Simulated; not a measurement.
Entries from a set of simulations; values are calculated unless marked as measured.

### Al(110) / 6.0 Å vacuum / Al(110) under bias

The cell holds 34 atoms: 34 Al. Its edges and angles: a = 2.862 Å, b = 4.048 Å, c = 65.798 Å, α = 90.0°, β = 90.0°, γ = 90.0°. It derives from Al. Regions: left lead, 17 atoms (17 Al); right lead, 17 atoms (17 Al). Vacuum lies along c.

- method: plane-wave DFT, PBE, PAW files; density and current solved under bias between two reservoirs (Landauer), atoms on ideal sites (and 1 further level or step)
- program: unnamed code
- settings of one run: cutoff 420 eV, 7×5×1 k-mesh, Fermi-Dirac occupations, smearing width 0.1 eV, left face Al(110), right face Al(110), gap 6 A, plane to plane
- cost: 2 runs, 13 min in all on 8 threads of Intel Xeon Platinum 8488C (Sapphire Rapids), shared host (the runs of this entry)
- notes: The program’s warnings: xc potential rough in thin density.
- conductance at 0 V: 2.2e13 S/m²
- current density at 0.3 V: 3.17e12 A/m²
- current density at 0.6 V: 5.68e12 A/m²
- current density at 1 V: 9.72e12 A/m²
- current density at 1.5 V: 1.65e13 A/m²
- current density at 2 V: 2.20e13 A/m²
- current density at 2.5 V: 2.77e13 A/m²
- current density at 3 V: 3.53e13 A/m²
- voltage drop at 3 V: 2.97 V

The junction passes 3.5e13 A/m² at 3 V and has a conductance of 2.2e13 S/m² at 0 V. With 0.033 G0 per surface cell the junction is in the tunnelling regime.

[Hosts, paths, dates, database ids (printed as entryN), source tags and the programs' standing remarks are cut or masked in the printed files.]
